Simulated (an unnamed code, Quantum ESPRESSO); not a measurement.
# 1T-SnBr2, 1 layer in an electric field, part 2 of 5

How does 1T-SnBr2, 1 layer respond to a gate-like field without added charge?

Quantum ESPRESSO 7.5; plane-wave DFT, PBE, GBRV ultrasoft pseudopotentials; geometry and cross-check by the unnamed code with PAW datasets.

So far: The starting structure; Geometry from the unnamed code.

## Step 3: Ground state: no field

The zero-field run is the reference. tefield and dipfield are on already, so that all runs share k-points and boundary.

Level of this step: plane-wave DFT, PBE, GBRV ultrasoft pseudopotentials (Quantum ESPRESSO 7.5).

f0.in

```
&control
  prefix = 'f0'
  outdir = './out'
  pseudo_dir = './pseudo'
  calculation = 'scf'
  tprnfor = .true.
  tefield = .true.
  dipfield = .true.
/
&system
  ibrav = 0
  nat = 3
  ntyp = 2
  ecutwfc = 40
  ecutrho = 200
  occupations = 'smearing'
  smearing = 'fd'
  degauss = 0.004
  edir = 3
  emaxpos = 0.97
  eopreg = 0.04
  eamp = 0.0
/
&electrons
  conv_thr = 1e-09
  mixing_beta = 0.4
  electron_maxstep = 120
  mixing_mode = 'plain'
/
ATOMIC_SPECIES
  Br  79.9040  br_pbe_v1.4.uspp.F.UPF
  Sn  118.7100  sn_pbe_v1.4.uspp.F.UPF
CELL_PARAMETERS angstrom
  4.38887951574448 0.00000000000000 0.00000000000000
  -2.19443975787224 3.80088115478387 -0.00000000000000
  0.00000000000000 0.00000000000000 20.02671871200000
ATOMIC_POSITIONS crystal
  Br  0.666666666667 0.333333333333 0.416970150386
  Sn  -0.000000000000 -0.000000000000 0.500000120566
  Br  0.333333333333 0.666666666667 0.583029729048
K_POINTS automatic
  12 12 1 0 0 0
```

On the command line:

```console
> OMP_NUM_THREADS=1 mpirun -n 4 pw.x -nk 4 -in f0.in > f0.out
```

The program printed:

```text
Program PWSCF v.7.5 starts
[citation notice left out]

     Parallel version (MPI & OpenMP), running on       4 processor cores
     Number of MPI processes:                 4
     Threads/MPI process:                     1

     MPI processes distributed on     1 nodes
[...]
Current dimensions of program PWSCF are:
     Max number of different atomic species (ntypx) = 10
     Max number of k-points (npk) =  40000
     Max angular momentum in pseudopotentials (lmaxx) =  4
     Presently no symmetry can be used with electric field

     K-points division:     npool     =       4
     Subspace diagonalization in iterative solution of the eigenvalue problem:
     a serial algorithm will be used

     G-vector sticks info
     --------------------
     sticks:   dense  smooth     PW     G-vecs:    dense   smooth      PW
     Sum         955     757    241               107877    77037   13621

     Using Slab Decomposition

     bravais-lattice index     =            0
     lattice parameter (alat)  =       8.2938  a.u.
     unit-cell volume          =    2254.4694 (a.u.)^3
     number of atoms/cell      =            3
     number of atomic types    =            2
     number of electrons       =        28.00
     number of Kohn-Sham states=           18
     kinetic-energy cutoff     =      40.0000  Ry
     charge density cutoff     =     200.0000  Ry
     scf convergence threshold =      1.0E-09
     mixing beta               =       0.4000
     number of iterations used =            8  plain     mixing
     Exchange-correlation=  SLA  PW   PBX  PBC
                           (   1   4   3   4   0   0   0)

     celldm(1)=   8.293780  celldm(2)=   0.000000  celldm(3)=   0.000000
     celldm(4)=   0.000000  celldm(5)=   0.000000  celldm(6)=   0.000000

     crystal axes: (cart. coord. in units of alat)
               a(1) = (   1.000000   0.000000   0.000000 )
               a(2) = (  -0.500000   0.866025  -0.000000 )
               a(3) = (   0.000000   0.000000   4.563060 )

     reciprocal axes: (cart. coord. in units 2 pi/alat)
               b(1) = (  1.000000  0.577350 -0.000000 )
               b(2) = (  0.000000  1.154701  0.000000 )
               b(3) = ( -0.000000  0.000000  0.219151 )

     PseudoPot. # 1 for Br read from file:
     ./pseudo/br_pbe_v1.4.uspp.F.UPF
     Pseudo is Ultrasoft + core correction, Zval =  7.0
     Generated by new atomic code, or converted to UPF format
     Using radial grid of  879 points,  6 beta functions with:
                l(1) =   0
                l(2) =   0
                l(3) =   1
                l(4) =   1
                l(5) =   2
                l(6) =   2
     Q(r) pseudized with  8 coefficients,  rinner =    1.100   1.100   1.100
                                                       1.100   1.100

     PseudoPot. # 2 for Sn read from file:
     ./pseudo/sn_pbe_v1.4.uspp.F.UPF
     Pseudo is Ultrasoft + core correction, Zval = 14.0
     Generated by new atomic code, or converted to UPF format
     Using radial grid of  891 points,  6 beta functions with:
                l(1) =   0
                l(2) =   0
                l(3) =   1
                l(4) =   1
                l(5) =   2
                l(6) =   2
     Q(r) pseudized with  8 coefficients,  rinner =    1.350   1.350   1.350
                                                       1.350   1.350

     atomic species   valence    mass     pseudopotential
     Br                7.00    79.90400     Br( 1.00)
     Sn               14.00   118.71000     Sn( 1.00)

     No symmetry found

   Cartesian axes

     site n.     atom                  positions (alat units)
         1        Br     tau(   1) = (   0.5000000   0.2886751   1.9026596  )
         2        Sn     tau(   2) = (   0.0000000   0.0000000   2.2815303  )
         3        Br     tau(   3) = (  -0.0000000   0.5773503   2.6603994  )

     number of k points=    74  Fermi-Dirac smearing, width (Ry)=  0.0040
                       cart. coord. in units 2pi/alat
        k(    1) = (   0.0000000   0.0000000   0.0000000), wk =   0.0138889
        k(    2) = (   0.0000000   0.0962250   0.0000000), wk =   0.0277778
        k(    3) = (   0.0000000   0.1924501   0.0000000), wk =   0.0277778
        k(    4) = (   0.0000000   0.2886751   0.0000000), wk =   0.0277778
        k(    5) = (   0.0000000   0.3849002   0.0000000), wk =   0.0277778
        k(    6) = (   0.0000000   0.4811252   0.0000000), wk =   0.0277778
        k(    7) = (   0.0000000  -0.5773503   0.0000000), wk =   0.0138889
        k(    8) = (   0.0833333   0.0481125   0.0000000), wk =   0.0277778
        k(    9) = (   0.0833333   0.1443376   0.0000000), wk =   0.0277778
        k(   10) = (   0.0833333   0.2405626   0.0000000), wk =   0.0277778
[...]
k(   74) = (  -0.5000000  -0.8660254   0.0000000), wk =   0.0138889

     Dense  grid:   107877 G-vectors     FFT dimensions: (  40,  40, 180)

     Smooth grid:    77037 G-vectors     FFT dimensions: (  36,  36, 160)

     Initial potential from superposition of free atoms

     starting charge      26.9999, renormalised to      28.0000

     negative rho (up, down):  3.311E-04 0.000E+00

     Adding external electric field

     Computed dipole along edir(3) :
        Dipole                0.0000 Ry au,          0.0000 Debye
        Dipole field          0.0000 Ry au,

        Potential amp.       -0.0000 Ry
        Total length         36.3312 bohr

     Starting wfcs are   17 randomized atomic wfcs +    1 random wfcs

     Self-consistent Calculation

     iteration #  1     ecut=    40.00 Ry     beta= 0.40
     Davidson diagonalization with overlap
     ethr =  1.00E-02,  avg # of iterations =  6.6

     negative rho (up, down):  1.588E-04 0.000E+00

     Adding external electric field

     Computed dipole along edir(3) :
        Dipole                0.0001 Ry au,          0.0002 Debye
        Dipole field          0.0000 Ry au,

        Potential amp.       -0.0000 Ry
        Total length         36.3312 bohr

     total energy              =    -253.07137825 Ry
     estimated scf accuracy    <       0.28767279 Ry

     iteration #  2     ecut=    40.00 Ry     beta= 0.40
[...]
negative rho (up, down):  7.388E-05 0.000E+00

[...]
Dipole               -0.0000 Ry au,         -0.0001 Debye
[...]
total energy              =    -253.09728795 Ry
     estimated scf accuracy    <       0.03442956 Ry

     iteration #  3     ecut=    40.00 Ry     beta= 0.40
[...]
negative rho (up, down):  3.118E-05 0.000E+00

[...]
Dipole                0.0001 Ry au,          0.0003 Debye
[...]
total energy              =    -253.10412150 Ry
     estimated scf accuracy    <       0.00216958 Ry

     iteration #  4     ecut=    40.00 Ry     beta= 0.40
[...]
c_bands:  1 eigenvalues not converged
     c_bands:  1 eigenvalues not converged
[...]
negative rho (up, down):  5.454E-05 0.000E+00

[...]
Dipole               -0.0004 Ry au,         -0.0011 Debye
[...]
total energy              =    -253.10411163 Ry
     estimated scf accuracy    <       0.00064028 Ry

     iteration #  5     ecut=    40.00 Ry     beta= 0.40
[...]
negative rho (up, down):  5.039E-05 0.000E+00

[...]
Dipole                0.0019 Ry au,          0.0048 Debye
[...]
total energy              =    -253.10416815 Ry
     estimated scf accuracy    <       0.00007099 Ry

     iteration #  6     ecut=    40.00 Ry     beta= 0.40
[...]
negative rho (up, down):  4.689E-05 0.000E+00

[...]
Dipole               -0.0000 Ry au,         -0.0001 Debye
[...]
total energy              =    -253.10420425 Ry
     estimated scf accuracy    <       0.00006662 Ry

     iteration #  7     ecut=    40.00 Ry     beta= 0.40
[...]
negative rho (up, down):  4.874E-05 0.000E+00

[...]
Dipole                0.0002 Ry au,          0.0004 Debye
[...]
total energy              =    -253.10419070 Ry
     estimated scf accuracy    <       0.00002123 Ry

     iteration #  8     ecut=    40.00 Ry     beta= 0.40
[...]
negative rho (up, down):  5.162E-05 0.000E+00

[...]
Dipole                0.0000 Ry au,          0.0000 Debye
[...]
total energy              =    -253.10419818 Ry
     estimated scf accuracy    <       0.00000279 Ry

     iteration #  9     ecut=    40.00 Ry     beta= 0.40
[...]
negative rho (up, down):  5.345E-05 0.000E+00

[...]
Dipole                0.0000 Ry au,          0.0000 Debye
[...]
total energy              =    -253.10419892 Ry
     estimated scf accuracy    <       0.00000011 Ry

     iteration # 10     ecut=    40.00 Ry     beta= 0.40
[...]
negative rho (up, down):  5.466E-05 0.000E+00

[...]
Dipole                0.0000 Ry au,          0.0000 Debye
[...]
total energy              =    -253.10419894 Ry
     estimated scf accuracy    <       0.00000002 Ry

     iteration # 11     ecut=    40.00 Ry     beta= 0.40
[...]
negative rho (up, down):  5.544E-05 0.000E+00

[...]
Dipole                0.0000 Ry au,          0.0000 Debye
[...]
total energy              =    -253.10419894 Ry
     estimated scf accuracy    <          1.6E-09 Ry

     iteration # 12     ecut=    40.00 Ry     beta= 0.40
[...]
negative rho (up, down):  5.666E-05 0.000E+00

[...]
Dipole                0.0000 Ry au,          0.0000 Debye
[...]
End of self-consistent calculation

          k = 0.0000 0.0000 0.0000 (  9683 PWs)   bands (ev):

   -24.1461 -24.1376 -24.1376 -24.1353 -24.1353 -17.4852 -17.1723  -9.2016
    -5.0437  -5.0437  -4.9565  -4.9176  -4.9176  -4.0140  -1.3036   0.1619
     0.1619   2.4140

          k = 0.0000 0.0962 0.0000 (  9665 PWs)   bands (ev):

   -24.1457 -24.1384 -24.1377 -24.1354 -24.1346 -17.4682 -17.1634  -9.2189
    -5.2896  -5.1517  -5.0074  -4.9508  -4.8691  -3.8667  -1.1096   0.0743
     0.2242   2.5316

          k = 0.0000 0.1925 0.0000 (  9661 PWs)   bands (ev):

   -24.1449 -24.1407 -24.1379 -24.1356 -24.1328 -17.4205 -17.1400  -9.2720
    -5.7261  -5.3383  -5.2503  -4.9349  -4.8396  -3.6661  -0.7359   0.0446
     0.3815   2.7753

          k = 0.0000 0.2887 0.0000 (  9634 PWs)   bands (ev):

   -24.1450 -24.1428 -24.1383 -24.1355 -24.1302 -17.3509 -17.1102  -9.3585
    -6.1571  -5.5318  -5.4776  -4.9171  -4.8491  -3.6228  -0.5527   0.3855
     0.5651   3.0066

          k = 0.0000 0.3849 0.0000 (  9618 PWs)   bands (ev):

   -24.1479 -24.1426 -24.1387 -24.1351 -24.1276 -17.2739 -17.0853  -9.4610
    -6.5045  -5.6956  -5.6134  -4.9069  -4.8768  -3.7233  -0.4655   0.7128
     0.7840   3.0764

          k = 0.0000 0.4811 0.0000 (  9630 PWs)   bands (ev):

   -24.1503 -24.1424 -24.1389 -24.1345 -24.1258 -17.2088 -17.0742  -9.5460
    -6.7266  -5.8038  -5.6642  -4.9081  -4.9024  -3.8496  -0.4063   0.7989
     1.0001   2.9024

[...]
the Fermi energy is    -2.3182 ev

!    total energy              =    -253.10419895 Ry
     estimated scf accuracy    <          3.8E-11 Ry
     smearing contrib. (-TS)   =      -0.00000000 Ry
     internal energy E=F+TS    =    -253.10419895 Ry

     The total energy is F=E-TS. E is the sum of the following terms:
     one-electron contribution =    -710.44225444 Ry
     hartree contribution      =     361.73037879 Ry
     xc contribution           =     -95.14989646 Ry
     ewald contribution        =     190.75757316 Ry
     electric field correction =       0.00000000 Ry

     convergence has been achieved in  12 iterations

     negative rho (up, down):  5.666E-05 0.000E+00

     Forces acting on atoms (cartesian axes, Ry/au):

     atom    1 type  1   force =    -0.00000000   -0.00000003    0.00012267
     atom    2 type  2   force =    -0.00000002    0.00000006   -0.00000520
     atom    3 type  1   force =     0.00000002   -0.00000003   -0.00011746

     Total force =     0.000170     Total SCF correction =     0.000008

[...]
=------------------------------------------------------------------------------=
   JOB DONE.
=------------------------------------------------------------------------------=
```

This step gave:

* free energy: -3443.6581 eV
* dipole along the normal: 0 e·Å
* valence top, on the run's zero: -3.481 eV
* conduction bottom, on the run's zero: -1.304 eV
* gap by band count: 2.177 eV

The run needed 12 iterations to bring the estimated error under 1e-09 Ry.

## Step 4: Electrostatic potential

plot_num = 11 writes the bare and Hartree potential. It leaves out exchange and correlation, which fade slowly, so it flattens close to the surface.

f0.pot.in

```
&inputpp
  prefix = 'f0'
  outdir = './out'
  filplot = 'f0.pot.dat'
  plot_num = 11
/
```

On the command line:

```console
> OMP_NUM_THREADS=1 mpirun -n 4 pp.x -in f0.pot.in > f0.pot.out
```

Read from the output:

```
slope of the potential above                                          : 1.05e-5 eV/Å
upper vacuum line continued to the top atoms, over the valence top    : 6.517 eV
slope of the potential below                                          : -1.31e-5 eV/Å
lower vacuum line continued to the bottom atoms, over the valence top : 6.517 eV
vacuum level at the upper face over the valence top of the mesh       : 6.517 eV
vacuum level at the lower face over the valence top of the mesh       : 6.518 eV
```

The vacuum is flat to 0.1 meV/Å, so its level is well defined. Inside the slab the curve depends on the local part of the pseudopotentials; only the vacuum level has a meaning of its own.

[end of part 2 of 5]

[Logs are printed without paths, hosts, clocks, repeated set-up lines and the standing remarks that a program may print on its own settings, such as how far it seeks lower states.]

[Hosts, paths, dates, database ids (printed as entryN), source tags and the programs' standing remarks are cut or masked in the printed files.]

[Maps of the electrostatic potential energy from the unnamed code leave out the sawtooth potential of an applied field or a dipole correction, so their vacuum need not be flat; planar profiles and work functions include it.]
